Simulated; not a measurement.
## Random alloy of the zinc-blende InAs-InSb line, x = 0.375 (64 atoms): geometry optimisation

How does random alloy of the zinc-blende InAs-InSb line, x = 0.375 (64 atoms) relax, and what do bonds, charges and levels look like afterwards?

Calculated with an electronic-structure code; Kohn-Sham DFT, PBE, PAW (set soft_2), plane waves.

## 1. Starting point

The cell holds 64 atoms: 32 In, 20 As and 12 Sb. Cell: a = 12.710 Å, b = 12.710 Å, c = 12.710 Å, α = 90.0°, β = 90.0°, γ = 90.0°. It derives from InAs (zinc-blende InAs-InSb) and InSb, repeated 2×2×2. Zinc-blende InAs-InSb: 64 atoms, 12 of 32 As sites given to Sb at random, cell and internal coordinates interpolated linearly between the end members (Vegard's rule); not relaxed, displaced by a Gaussian of 0.02 Å. Lattice constants are starting values near those of PBE.

What the set-up can't give: The host structure and its lattice constant were typed by rule, without a check against the phase diagram. Only the Γ point is sampled in the main run, in a cell whose shortest periodic width is 13 Å. No spin–orbit coupling is included, so levels derived from the heavy atoms are approximate.

## 2. Single point at the start

The forces at the start show how far the geometry lies from a minimum of this functional.

The input, input.yaml:

```yaml
crystal:
  lattice:
    - [12.71, 0.0, 0.0]
    - [0.0, 12.71, 0.0]
    - [0.0, 0.0, 12.71]
  atoms:
    - { symbol: In, position: [0.00256, 0.99904, 0.99917] }
    - { symbol: As, position: [0.12331, 0.12636, 0.12138] }
    - { symbol: In, position: [0.00275, 0.2488, 0.2505] }
    - { symbol: Sb, position: [0.12461, 0.3773, 0.37176] }
    - { symbol: In, position: [0.24949, 0.9994, 0.25178] }
    - { symbol: Sb, position: [0.37327, 0.12473, 0.37362] }
    - { symbol: In, position: [0.25007, 0.25092, 0.99827] }
    - { symbol: As, position: [0.3768, 0.37642, 0.12579] }
    - { symbol: In, position: [0.00142, 0.99892, 0.49981] }
    - { symbol: As, position: [0.12353, 0.12458, 0.62583] }
    - { symbol: In, position: [0.99891, 0.24938, 0.74892] }
    - { symbol: As, position: [0.12367, 0.37394, 0.87498] }
    - { symbol: In, position: [0.24824, 0.00037, 0.75261] }
    - { symbol: Sb, position: [0.37617, 0.1247, 0.8736] }
    - { symbol: In, position: [0.24882, 0.25266, 0.50008] }
    - { symbol: As, position: [0.374, 0.3753, 0.6283] }
    - { symbol: In, position: [0.00019, 0.50097, 0.00047] }
    - { symbol: Sb, position: [0.12445, 0.6232, 0.12445] }
    - { symbol: In, position: [0.99967, 0.75092, 0.25132] }
    - { symbol: As, position: [0.12647, 0.87545, 0.37639] }
    - { symbol: In, position: [0.24881, 0.50197, 0.25081] }
    - { symbol: Sb, position: [0.37453, 0.62577, 0.37488] }
    - { symbol: In, position: [0.25178, 0.75239, 0.00344] }
    - { symbol: Sb, position: [0.3728, 0.87273, 0.12421] }
    - { symbol: In, position: [0.00025, 0.50138, 0.5005] }
    - { symbol: As, position: [0.12182, 0.62452, 0.6263] }
    - { symbol: In, position: [0.00036, 0.7512, 0.74965] }
    - { symbol: As, position: [0.12468, 0.87529, 0.87565] }
    - { symbol: In, position: [0.25031, 0.50019, 0.74894] }
    - { symbol: Sb, position: [0.37559, 0.62519, 0.87678] }
    - { symbol: In, position: [0.25189, 0.75029, 0.49941] }
    - { symbol: As, position: [0.37399, 0.87567, 0.62512] }
    - { symbol: In, position: [0.49946, 7.0e-05, 0.99902] }
    - { symbol: As, position: [0.6261, 0.1243, 0.12693] }
    - { symbol: In, position: [0.50063, 0.25093, 0.24828] }
    - { symbol: As, position: [0.62527, 0.37617, 0.3735] }
    - { symbol: In, position: [0.74958, 5.0e-05, 0.24784] }
    - { symbol: Sb, position: [0.8755, 0.12633, 0.37365] }
    - { symbol: In, position: [0.75055, 0.24794, 0.99994] }
    - { symbol: As, position: [0.87246, 0.37676, 0.12564] }
    - { symbol: In, position: [0.49996, 0.99878, 0.502] }
    - { symbol: Sb, position: [0.6281, 0.12208, 0.62695] }
    - { symbol: In, position: [0.50256, 0.25053, 0.74811] }
    - { symbol: As, position: [0.62636, 0.37472, 0.87405] }
    - { symbol: In, position: [0.74806, 0.00087, 0.75125] }
    - { symbol: Sb, position: [0.87402, 0.12582, 0.8732] }
    - { symbol: In, position: [0.75126, 0.25007, 0.49971] }
    - { symbol: Sb, position: [0.87484, 0.37637, 0.62618] }
    - { symbol: In, position: [0.50083, 0.50022, 0.00012] }
    - { symbol: As, position: [0.62597, 0.62537, 0.12607] }
    - { symbol: In, position: [0.49951, 0.74617, 0.25163] }
    - { symbol: As, position: [0.62844, 0.87569, 0.37484] }
    - { symbol: In, position: [0.74979, 0.49981, 0.25003] }
    - { symbol: As, position: [0.87323, 0.62419, 0.37343] }
    - { symbol: In, position: [0.75039, 0.74953, 0.00078] }
    - { symbol: As, position: [0.87473, 0.87655, 0.12534] }
    - { symbol: In, position: [0.50345, 0.49702, 0.49898] }
    - { symbol: As, position: [0.62642, 0.62898, 0.62461] }
    - { symbol: In, position: [0.50007, 0.74964, 0.7521] }
    - { symbol: Sb, position: [0.62455, 0.87607, 0.8745] }
    - { symbol: In, position: [0.748, 0.50049, 0.75079] }
    - { symbol: As, position: [0.87703, 0.62483, 0.87403] }
    - { symbol: In, position: [0.75089, 0.75038, 0.50044] }
    - { symbol: As, position: [0.87488, 0.87683, 0.62558] }
kpoints:
  mp_grid: { grid: [1, 1, 1] }
hamiltonian:
  xc: pbe
scf:
  occupations: { method: fermi_dirac, width: 0.025 }
output:
  forces: true
```

Started as:

```sh
> dft run input.yaml --threads 4 --pin off --max-ram 8192MiB --backend cpu --events-out ev --progress --plain --runs-dir out
```

Numbers of over 12 decimals in the logs are rounded to 6 here.

The program printed:

```text
Engine: dft, aarch64-unknown-linux-gnu
Pseudopotentials: kind: paw
Pseudopotential: In, paw, valence charge 13, recommended cutoff 420 eV (normal), In.paw
Pseudopotential: As, paw, valence charge 15, recommended cutoff 420 eV (normal), As.paw
Pseudopotential: Sb, paw, valence charge 15, recommended cutoff 420 eV (normal), Sb.paw
[... 5 lines on functional and potentials left out ...]
Crystal: 64 atoms, lattice volume = 2053.226 Å³
Basis set: ecut = 420 eV, 40243 PW (Γ), exchange–correlation on 180×180×180 points (8 copies of the dense FFT grid, shifted against one another)
Bands: 512, of which v1, the nominal top of the filled ones, is band 448 counted from 1 (447 counted from 0)
Symmetry: 1 space group operations
Space group: P1 (ITA 1), of the structure as read, at distance tolerance 1.3e-4 Å
k-points: 1
[... 7 lines on functional and potentials left out ...]
Initial density: superposition of atomic densities (neutral atoms: chi_scale 0, normalization atom), corrected by the library's trained network
Initial wavefunctions: pseudopotential atomic-orbital guess
Functional: x = pbe(κ = 0.804, μ = 0.219515), c = pbe(β = 0.066725)
SCF iter   1: F=—  HF=-354073.074484 eV  |F-HF|=—  |Δ(HF+E_count)|=         —  Δρ=1.28e-3  dr2=8.16e-2  ethr=1.77e-3  ⟨swp⟩=6.0  Hψ=1978  notcnv=0  defer=11
preconditioner: auto → LDOS  [insulator: Δε(μ)=0.485 eV  Ē_g=12.849 eV  σ=0.025 eV  W_gap=0.52  n_scr=460 (ndim 8)  ℏωp=19.7 eV  f_vac=0.126  D(μ)=50.69/eV (n_scr^D=340)  ε∞_Penn≈3.3  β→1.0]
SCF iter   2: F=—  HF=-354073.050273 eV  |F-HF|=—  |Δ(HF+E_count)|=   2.42e-2  Δρ=6.90e-4  dr2=1.24e-2  ethr=9.11e-6  ⟨swp⟩=2.0  Hψ=957  notcnv=0  defer=53
SCF iter   3: F=—  HF=-354073.050245 eV  |F-HF|=—  |Δ(HF+E_count)|=   2.83e-5  Δρ=3.73e-4  dr2=5.24e-3  ethr=1.39e-6  ⟨swp⟩=2.0  Hψ=808  notcnv=0  defer=53
SCF iter   4: F=—  HF=-354073.049226 eV  |F-HF|=—  |Δ(HF+E_count)|=   1.02e-3  Δρ=1.38e-4  dr2=1.24e-3  ethr=5.85e-7  ⟨swp⟩=2.0  Hψ=740  notcnv=0  defer=53
SCF iter   5: F=—  HF=-354073.049005 eV  |F-HF|=—  |Δ(HF+E_count)|=   2.21e-4  Δρ=6.39e-5  dr2=3.48e-4  ethr=1.38e-7  ⟨swp⟩=2.0  Hψ=581  notcnv=0  defer=53
SCF iter   6: F=—  HF=-354073.048922 eV  |F-HF|=—  |Δ(HF+E_count)|=   8.31e-5  Δρ=3.01e-5  dr2=6.49e-5  ethr=3.88e-8  ⟨swp⟩=2.0  Hψ=835  notcnv=0  defer=53
SCF iter   7: F=—  HF=-354073.049612 eV  |F-HF|=—  |Δ(HF+E_count)|=   6.90e-4  Δρ=1.02e-5  dr2=8.19e-6  ethr=7.24e-9  ⟨swp⟩=2.0  Hψ=883  notcnv=0  defer=53
SCF iter   8: F=—  HF=-354073.049612 eV  |F-HF|=—  |Δ(HF+E_count)|=   3.47e-8  Δρ=4.51e-6  dr2=2.34e-6  ethr=9.14e-10  ⟨swp⟩=2.0  Hψ=908  notcnv=0  defer=53
SCF iter   9: F=—  HF=-354073.049612 eV  |F-HF|=—  |Δ(HF+E_count)|=   7.00e-8  Δρ=2.47e-6  dr2=7.39e-7  ethr=2.61e-10  ⟨swp⟩=2.0  Hψ=908  notcnv=0  defer=53
SCF iter  10: F=—  HF=-354073.049612 eV  |F-HF|=—  |Δ(HF+E_count)|=   1.09e-7  Δρ=1.34e-6  dr2=1.88e-7  ethr=8.25e-11  ⟨swp⟩=2.0  Hψ=908  notcnv=0  defer=53
SCF iter  11: F=-354073.049612 eV  HF=-354073.049612 eV  |F-HF|=2.12e-8  |Δ(HF+E_count)|=   2.84e-8  Δρ=6.33e-7  dr2=3.00e-8  ethr=1.12e-11  ⟨swp⟩=4.0  Hψ=1483  notcnv=0
SCF 1 converged in 11 iterations: F = -354073.049612 eV  dr2 = 3.00e-8
  greatest PAW one-centre occupation: 0.999 electrons in one spin orbital (limit 2), on the As atom at site 39 (counted from 0), in its partial waves of l = 2
SCF converged after 11 iterations
Free energy (F): -354073.049612 eV
Harris-Foulkes:  -354073.049612 eV  (|F-HF|=2.12e-8)
Internal energy: -354072.956204 eV  (E = F + TS)
E sigma→0 (E₀):  -354073.002908 eV
Entropy (-TS):   -0.093408 eV (-1.459 meV/atom)
Fermi energy:    6.860381 eV
--- Per-component energies (eV) ---
  E_band       = -10003.828241
  E_kinetic    = 12311.605396
  E_local      = -107038.445849  (includes V_loc(G=0)·N_el)
  E_nonlocal   = 2692.373283
  E_hartree    = 49483.170020
  E_xc         = -10118.102912
  E_vxc        = -5894.774464  (∫ρ·V_xc dr)
  E_paw        = -224587.310369  (= ΣΔE_a)
  E_vpaw       = -11040.926571  (= ΣTr[D̂ρ^β])
  E_aug_tail   = 0.000947  (compensation charges beyond the density's cutoff)
  E_ewald      = -76816.246719
  E_smearing   = -0.093408  (= −TS)
  E_closure    = 0.000000  (closes the sum)
  Σ components = -354073.049612   (vs F -354073.049612, Δ=0.00e0)
--- Forces (eV/Å), atoms counted from 1 ---
  atom   1  In     0.21654833    -0.39777751     0.46719190
  atom   2  As     0.20704852    -0.09358916     0.23596491
  atom   3  In    -0.21328308     0.07370010    -1.33472389
  atom   4  Sb    -0.01027989    -0.04794069     0.35644091
  atom   5  In    -1.17731677    -0.02103293    -0.31430969
  atom   6  Sb     0.24995477     0.16847794     0.29164433
  atom   7  In    -0.42644617     0.54828523     0.58710492
  atom   8  As    -0.16673319    -0.00718232    -0.08330608
  atom   9  In     0.37998815    -0.39769008     0.51954474
  atom  10  As     0.14079866     0.05482857    -0.05868490
  atom  11  In     1.18862925     0.04766152     0.02090146
  atom  12  As     0.02045508     0.10216698    -0.08686798
  atom  13  In    -0.51272422    -0.58210491    -0.71039576
  atom  14  Sb    -0.00343172     0.28236978     0.04571083
[...]
atom  63  In     0.12318775     0.06627777    -0.05645029
  atom  64  As     0.01130580    -0.06531492     0.00596379
  max |Σ_I F_I| component: 5.23e-5 eV/Å
```

Elapsed: 37 s, on 4 threads of Arm Neoverse V1, shared host; peak memory 3 GiB; 2.4 min of CPU time.

In the SCF lines HF is the Harris–Foulkes energy and dr2 the Hartree energy of the density residual, in eV; the loop may stop once dr2 is under the threshold and the program's other checks hold. Hψ counts applications of the Hamiltonian.

The run gave:

```
free energy            : -354073.0496 eV
free energy per atom   : -5532.3914 eV/atom
SCF cycles             : 11
r.m.s. force component : 0.4348 eV/Å
longest force          : 1.378 eV/Å
Fermi energy           : 6.86 eV
```

The r.m.s. force component of 0.43 eV/Å sets the starting point.

Length of the force by element:

```
element  coordination  atoms  mean length of the force (eV/Å)  spread   least   most
     As           all     20                            0.226  0.0877  0.0666  0.364
     In           all     32                            0.950   0.337  0.0626   1.38
     Sb           all     12                            0.423   0.200   0.186  0.904
```

## 3. Cell and atoms relaxed

The cell is relaxed with the atoms, since the starting lattice needn't suit this functional.

input.yaml: that of step 2 with these lines changed.

```diff
@@ -15 +15,5 @@
   forces: true
+relax:
+  f_tol: 0.04
+  max_steps: 150
+  cell: {}
```

The program printed:

```text
[...]
Crystal: 64 atoms, lattice volume = 2053.226 Å³
Basis set: ecut = 420 eV, 40243 PW (Γ), exchange–correlation on 180×180×180 points (8 copies of the dense FFT grid, shifted against one another)
Bands: 538, of which v1, the nominal top of the filled ones, is band 448 counted from 1 (447 counted from 0)
Symmetry: 1 space group operations
[...]
k-points: 1
[...]
SCF iter   1: F=—  HF=-354073.074223 eV  |F-HF|=—  |Δ(HF+E_count)|=         —  Δρ=1.28e-3  dr2=8.15e-2  ethr=1.77e-3  ⟨swp⟩=6.0  Hψ=2095  notcnv=0  defer=9
[...]
SCF iter  11: F=-354073.049612 eV  HF=-354073.049612 eV  |F-HF|=2.10e-8  |Δ(HF+E_count)|=   3.27e-8  Δρ=6.39e-7  dr2=3.11e-8  ethr=1.12e-11  ⟨swp⟩=4.0  Hψ=1467  notcnv=0
SCF 1 converged in 11 iterations: F = -354073.049612 eV  dr2 = 3.11e-8
[...]
relax step   1: F+E_penalty+E_count = -354073.04961204 eV  Δ(F+E_penalty+E_count) = +0.000e0 eV  max|allowed force component| = 1.335e0 eV/Å  Δτ_max = 0.0000 Å  P = +1.137 GPa  Ω = 2053.226 Å³  (11 SCF iters, dr2 threshold 1.00e-7 eV, accepted)
[...]
relax step   2: F+E_penalty+E_count = -354075.22767007 eV  Δ(F+E_penalty+E_count) = -2.178e0 eV  max|allowed force component| = 3.143e-1 eV/Å  Δτ_max = 0.1949 Å  P = -0.603 GPa  Ω = 2115.915 Å³  energy of the carried Pulay correction = -1.205e-2 eV  (9 SCF iters, dr2 threshold 6.40e-6 eV, accepted)
[...]
relax step   3: F+E_penalty+E_count = -354075.51303822 eV  Δ(F+E_penalty+E_count) = -2.854e-1 eV  max|allowed force component| = 9.516e-2 eV/Å  Δτ_max = 0.0768 Å  P = +0.067 GPa  Ω = 2080.115 Å³  energy of the carried Pulay correction = -5.213e-3 eV  (7 SCF iters, dr2 threshold 6.17e-6 eV, accepted)
[...]
relax step   4: F+E_penalty+E_count = -354075.52964106 eV  Δ(F+E_penalty+E_count) = -1.660e-2 eV  max|allowed force component| = 3.601e-2 eV/Å  Δτ_max = 0.0350 Å  P = +0.009 GPa  Ω = 2081.818 Å³  energy of the carried Pulay correction = -5.541e-3 eV  (6 SCF iters, dr2 threshold 5.66e-7 eV, accepted)
[...]
relax step   5: F+E_penalty+E_count = -354075.53226447 eV  Δ(F+E_penalty+E_count) = -2.623e-3 eV  max|allowed force component| = 3.076e-2 eV/Å  Δτ_max = 0.0247 Å  P = +0.001 GPa  Ω = 2082.751 Å³  energy of the carried Pulay correction = -5.720e-3 eV  (8 SCF iters, dr2 threshold 1.86e-8 eV, accepted)
[...]
relax step   6: F+E_penalty+E_count = -354075.53678367 eV  Δ(F+E_penalty+E_count) = -4.519e-3 eV  max|allowed force component| = 3.076e-2 eV/Å  Δτ_max = 0.0000 Å  P = +0.000 GPa  Ω = 2082.751 Å³  stress off target by 2.27e-2 GPa  SCF on the basis re-selected at this cell (its energy is not comparable with the rows above)  (5 SCF iters)
basis re-selected at this cell: Δ(F+E_penalty+E_count) = -4.519e-3 eV, ΔP = -0.001 GPa vs the last step (what re-selecting the basis moved, of the pressure what is left beyond the Pulay correction that the steps carried, after the strain that the cell walked since its last selection, [...]
SCF converged after 5 iterations
Free energy (F): -354075.536784 eV
[...]
Internal energy: -354075.496094 eV  (E = F + TS)
E sigma→0 (E₀):  -354075.516439 eV
Entropy (-TS):   -0.040690 eV (-0.636 meV/atom)
Fermi energy:    6.727637 eV
[...]
--- Forces (eV/Å), atoms counted from 1 ---
  atom   1  In     0.00661231     0.00740467    -0.00559252
  atom   2  As    -0.00485177    -0.01049364     0.01217362
  atom   3  In    -0.00042483     0.00784571    -0.02134076
  atom   4  Sb     0.00942726    -0.01756451     0.01754649
  atom   5  In    -0.00551088     0.02262465    -0.01135838
  atom   6  Sb     0.01127837    -0.02349229     0.01367863
  atom   7  In    -0.00278368     0.01707266    -0.00186283
  atom   8  As    -0.01023707    -0.01796150     0.00877170
  atom   9  In    -0.00423104     0.01604397    -0.00530319
  atom  10  As     0.00265936    -0.00769153     0.01153828
  atom  11  In     0.00040304     0.00738527    -0.01751910
  atom  12  As    -0.00179668    -0.00407591     0.01382586
  atom  13  In     0.00157678     0.01596226     0.00000777
  atom  14  Sb     0.00894036    -0.02744413    -0.00904430
[...]
atom  63  In     0.00081981     0.00777080    -0.00223731
  atom  64  As    -0.00135763    -0.00633084     0.00290106
  max |Σ_I F_I| component: 1.22e-6 eV/Å
--- Stress (GPa, compression-positive) ---
        0.006252      -0.004409       0.007674
       -0.004409      -0.022051      -0.001208
        0.007674      -0.001208       0.016116
  P = ⅓ Tr σ = 0.0001 GPa (0.001 kbar)
--- Relaxed structure (5 steps of the walk, 5 accepted, 1 SCFs on fresh bases) ---
  F+E_penalty+E_count = -354075.53678367 eV   max|allowed force component| = 3.076e-2 eV/Å   (the final SCF, on the basis selected at the relaxed cell)
  cell:  # Å, volume = 2082.7510 Å³
    - [12.749254, -0.065355, 0.024224]
    - [-0.065355, 12.758438, 0.038545]
    - [0.024224, 0.038545, 12.804777]
  atoms:
    - { symbol: In, position: [0.00437072, 0.992906, 1.005451] }
    - { symbol: As, position: [0.121904, 0.124808, 0.123625] }
    - { symbol: In, position: [-0.001547, 0.251617, 0.236432] }
    - { symbol: Sb, position: [0.123930, 0.375398, 0.376320] }
[...]
- { symbol: As, position: [0.878446, 0.868304, 0.623599] }
```

Elapsed: 3.8 min, on 4 threads; peak memory 3.2 GiB; 15 min of CPU time.

Step by step:

```
step  energy less that of the first step (eV)  largest force component (eV/Å)  pressure (GPa)  volume (Å³)
   1                                   0.0000                          1.3347            1.14      2053.23
   2                                  -2.1781                          0.3143           -0.60      2115.92
   3                                  -2.4634                          0.0952            0.07      2080.11
   4                                  -2.4800                          0.0360            0.01      2081.82
   5                                  -2.4827                          0.0308            0.00      2082.75
  6*                                  -2.4872                          0.0308            0.00      2082.75
```

Relaxation steps marked * repeat the geometry before them on a plane-wave basis chosen anew for their cell, so energy and pressure can jump there.

```csv
cell as run,before,after,change
a (Å),12.710,12.749,+0.3 %
b (Å),12.710,12.759,+0.4 %
c (Å),12.710,12.805,+0.7 %
α (°),90.00,89.65,-0.4 %
β (°),90.00,89.78,-0.2 %
γ (°),90.00,90.59,+0.7 %
volume (Å³/atom),32.08,32.54,+1.4 %
```

The atoms that moved most (Å, as changes of fractional coordinates times the final cell):

| atom | dx | dy | dz | length |
| --- | --- | --- | --- | --- |
| In45 | 0.159 | -0.074 | -0.134 | 0.220 |
| In59 | -0.002 | -0.001 | -0.205 | 0.205 |
| In21 | 0.132 | -0.075 | -0.121 | 0.195 |
| In23 | -0.083 | 0.057 | -0.166 | 0.194 |
| In3 | -0.055 | 0.036 | -0.180 | 0.192 |
| In25 | -0.005 | 0.181 | -0.039 | 0.185 |
| In51 | 0.176 | 0.023 | -0.044 | 0.183 |
| In43 | -0.015 | 0.165 | 0.052 | 0.173 |

The relaxation changed the energy by -38.9 meV/atom, and atoms moved by 0.12 Å r.m.s., 0.22 Å at most.

[end of part 1 of 3]

[Logs are printed without paths, hosts, clocks, repeated set-up lines and the standing remarks that a program may print on its own settings, such as how far it seeks lower states.]

[Hosts, paths, dates, database ids (printed as entryN), source tags and the programs' standing remarks are cut or masked in the printed files.]
